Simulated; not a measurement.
# Tunnelling through a 12 Å (001) film of hypothetical Sc₂ZnTe₄: conducting share of the surface zone and resistance-area product

The resistance of a tunnel barrier depends on how slowly its slowest evanescent state decays, and also on how much of the surface zone decays almost as slowly. A wide conducting spot lowers the resistance and lets through electrons with a large spread of parallel momentum. We derive the size of this spot from the curvature of the decay constant, then work it out for an insulating film near mid-gap.

## From the decay constant to the conductance

Let $\kappa(\mathbf k)$ be the decay constant of the slowest evanescent state at parallel momentum $\mathbf k$. For a single parabolic band with edge $E_c$, at an energy $E$ below it,

$$E=E_c+\frac{\hbar^2k^2}{2m_\parallel}-\frac{\hbar^2\kappa^2}{2m_\perp}
\quad\Rightarrow\quad
\kappa^2=\frac{2m_\perp(E_c-E)}{\hbar^2}+\frac{m_\perp}{m_\parallel}k^2 .$$

In vacuum the two masses are equal and the coefficient of $k^2$ is one. Near mid-gap a single band is no longer a safe picture, but a smooth minimum at the zone centre still allows the expansion

$$\kappa^2=\kappa_0^2+c_1k_1^2+c_2k_2^2 .$$

The stiffnesses $c_1$ and $c_2$ are now properties of the complex band. The first approximation is to use this form at all $\mathbf k$.

The Landauer formula adds the transmissions of all parallel momenta. The second approximation keeps only the slowest state at each $\mathbf k$ and gives it a prefactor of one:

$$\frac GA=G_0\int\frac{d^2k}{(2\pi)^2}\,e^{-2\kappa(\mathbf k)d},\qquad G_0=\frac{2e^2}{h}.$$

The third approximation extends the integral from the zone to the whole plane. With $\rho^2=c_1k_1^2+c_2k_2^2$ and $\kappa$ as the variable of integration,

$$\int_0^\infty\rho\,d\rho\,e^{-2d\sqrt{\kappa_0^2+\rho^2}}
=\frac{\kappa_0}{2d}\left(1+\frac1{2\kappa_0d}\right)e^{-2\kappa_0d}.$$

The conductance therefore separates into a number of channels per area and the transmission at the centre:

$$\frac GA=G_0\,n_{ch}T_0,\qquad
n_{ch}=\frac{\kappa_0\left(1+1/(2\kappa_0d)\right)}{4\pi d\sqrt{c_1c_2}},\qquad T_0=e^{-2\kappa_0d}.$$

The zone has the area $(2\pi)^2/A$, where $A$ in this relation is the area of the surface cell, so the effective share that conducts is $f=n_{ch}A$. For small $k$ and equal stiffnesses $c$, the transmission falls as $\exp(-ck^2d/\kappa_0)$. The spot thus has the radius $\sqrt{\kappa_0/(cd)}$ and shrinks as the film thickens.

## The film

Sc₂ZnTe₄ is here a hypothetical compound, with Sc in place of Al in the tetragonal $I\bar4$ structure of Al₂ZnTe₄. It serves as a test of the model. The decay constants are computed with the PBE functional, and the thickness is chosen.

| quantity | symbol | value | unit | origin |
| --- | --- | --- | --- | --- |
| energy above the valence edge | $E$ | 0.6200 | eV | computed [1] |
| decay constant at zero parallel momentum | $\kappa_0$ | 0.2838 | 1/Å | computed [1] |
| step of the mesh along the first reciprocal vector | $q_1$ | 0.1661 | 1/Å | computed [1] |
| decay constant one step along it | $\kappa_1$ | 0.2982 | 1/Å | computed [1] |
| step along the second reciprocal vector | $q_2$ | 0.1661 | 1/Å | computed [1] |
| decay constant one step along it | $\kappa_2$ | 0.2982 | 1/Å | computed [1] |
| area of the surface cell | $A$ | 39.74 | Å² | computed [1] |
| film thickness | $d$ | 12 | Å | chosen condition |

[1] Computed: unnamed code, PBE DFT, plane waves, PAW files; complex bands by layer matching along the plane's normal.

Constants: $G_0$ = 7.7481×10⁻⁵ S.

**Stiffness.** One mesh step from the centre gives

$$c_1=\frac{\kappa_1^2-\kappa_0^2}{q_1^2}
=\frac{(0.2982^2-0.2838^2)\ \text{Å}^{-2}}{(0.1661\ \text{Å}^{-1})^2}=0.304 .$$

The second direction has the same numbers, so $c_2=0.304$. The fourfold rotoinversion axis along the film normal requires this equality.

**Channels per area.**

$$n_{ch}=\frac{0.2838\ \text{Å}^{-1}\times\left[1+1/(2\times0.2838\times12)\right]}
{4\pi\times12\ \text{Å}\times\sqrt{0.304\times0.304}}
=0.007100\ \text{Å}^{-2}.$$

**Share of the zone.**

$$f=0.007100\ \text{Å}^{-2}\times39.74\ \text{Å}^2=0.282 .$$

A vacuum-like barrier with the same $\kappa_0$ but $c=1$ would have

$$f_{vac}=0.282\times\sqrt{0.304\times0.304}=0.0857 .$$

The soft lateral growth of the decay constant makes the spot more than three times as large in area.

**Transmission at the centre.**

$$T_0=\exp(-2\times0.2838\times12)=0.00110 .$$

**Conductance and resistance.** With $1\ \text{Å}^{-2}=10^{20}\ \text{m}^{-2}$,

$$\frac GA=7.7481\times10^{-5}\ \text{S}\times0.007100\times10^{20}\ \text{m}^{-2}\times0.00110
=6.05\times10^{10}\ \text{S/m}^2 .$$

Since $1\ \Omega\,\text{m}^2=10^{12}\ \Omega\,\mu\text{m}^2$,

$$RA=\frac{10^{12}}{6.05\times10^{10}}\ \Omega\,\mu\text{m}^2=16.5\ \Omega\,\mu\text{m}^2 .$$

## The whole zone instead of a parabola

The fuller calculation uses the computed decay constant at each point of a $6\times6$ mesh. Each point receives the weight $\exp[-2(\kappa-\kappa_0)d]$.

The slowest values on the 6 × 6 mesh of the surface zone, with the number of points that hold each (computed: unnamed code, PBE DFT, plane waves, PAW files; complex bands by layer matching along the plane's normal):

| κ (1/Å) | points | points × exp[−2(κ − κ₀)d] |
| --- | --- | --- |
| 0.2838 | 1 | 1.000 |
| 0.2982 | 4 | 2.831 |
| 0.3143 | 4 | 1.924 |
| 0.3543 | 2 | 0.3683 |
| 0.3585 | 4 | 0.6660 |
| 0.3830 | 4 | 0.3699 |
| 0.4007 | 4 | 0.2419 |
| 0.4149 | 4 | 0.1720 |
| 0.4171 | 1 | 0.04079 |
| all others | 8 | 0.2033 |

Adding the last column and dividing by the 36 points gives $f_{ref}=0.217$. Multiplying this share by $G_0T_0/A$, with $A$ the cell area, gives the reference conductance per area.

| quantity | model | reference value | unit | model less reference |
| --- | --- | --- | --- | --- |
| share of the zone that conducts; reference: sum over the computed map | 0.282 | 0.217 (a) | – | +0.0650 (+30 %) |
| conductance per area | 6.05×10¹⁰ | 4.65×10¹⁰ (a) | S/m² | +1.40×10¹⁰ (+30 %) |

(a) Full calculation, as in [1].

The two rows are one test, because both conductances contain the same $T_0$. What is tested is the replacement of the computed map by an endless parabola, and that replacement gives 30 % too much.

The main cause is the shape of the spot. With equal stiffnesses the model makes it a round disc, but on the map the decay constant depends strongly on direction. The four diagonal neighbours of the centre hold the value 0.3585 Å⁻¹, where the model gives about 0.31 Å⁻¹. They therefore carry only about a third of the weight that the model gives them. The stiffness taken along the axes is too small for the directions between them, and the spot on the map is a cross with arms along the axes. The mesh follows each arm with a single row of points, so the reference share is itself somewhat coarse.

A smaller part comes from integrating beyond the zone. At the middle of a zone edge, three steps out, the model gives $\kappa\approx0.39$ Å⁻¹. Starting the elementary integral there shows that about a tenth of the total lies outside the circle touching the edges, and some of that tenth still falls in the corners of the zone. The excess is nearly a quarter of the estimate, so most of it is left to the shape of the map inside the zone.

Along the axes the model errs the other way. Two steps out the map holds 0.3143 Å⁻¹, where the model gives about 0.34 Å⁻¹, and at the edge midpoints it holds 0.3543 Å⁻¹, again below the model's value. This raises the sum and offsets part of the excess, but it does not make up for the loss between the axes.

## What the numbers are good for

At 12 Å the conducting part of the zone is not small: somewhat over a fifth on the computed map, and over a quarter in the model. The spot's radius is between one and two mesh steps, while the zone edge is three steps away. A thicker film draws the spot inward, where the quadratic form holds better.

The resistance-area product is 16.5 Ω µm² in the model and a little above 20 Ω µm² with the map. Neither is a bound for a real junction. Both count only the slowest state, yet at the zone centre a second state decays only about 3 % faster and can add a comparable current. Electrodes that lack states of the right momentum or symmetry reduce the conductance, whereas good matching at the interfaces can bring the prefactor above one.

The larger doubt lies in $\kappa_0$, which both calculations share. PBE gaps are too small, often by a third or so. If $\kappa_0$ follows the square root of the gap, the correction raises it by roughly a fifth. Because $T_0$ changes by the factor $\exp(-2d\,\Delta\kappa_0)$, the resistance would then grow about fourfold.

The next calculation should therefore be the complex bands with a hybrid functional, on a denser mesh of the surface zone. It would raise $\kappa_0$, lower the conductance and raise the resistance-area product.

Measured cost of this study's runs, whether or not they are used above (PBE, Sc2ZnTe4, 7 atoms, cutoff 420 eV), all on 2 threads of Intel Xeon Platinum 8488C (Sapphire Rapids), shared host:

| run | k-mesh | wall time |
| --- | --- | --- |
| cell relaxation | 6×6×6 | 1.9 min |
| SCF and transmission | 4×4×4 | 75 s |
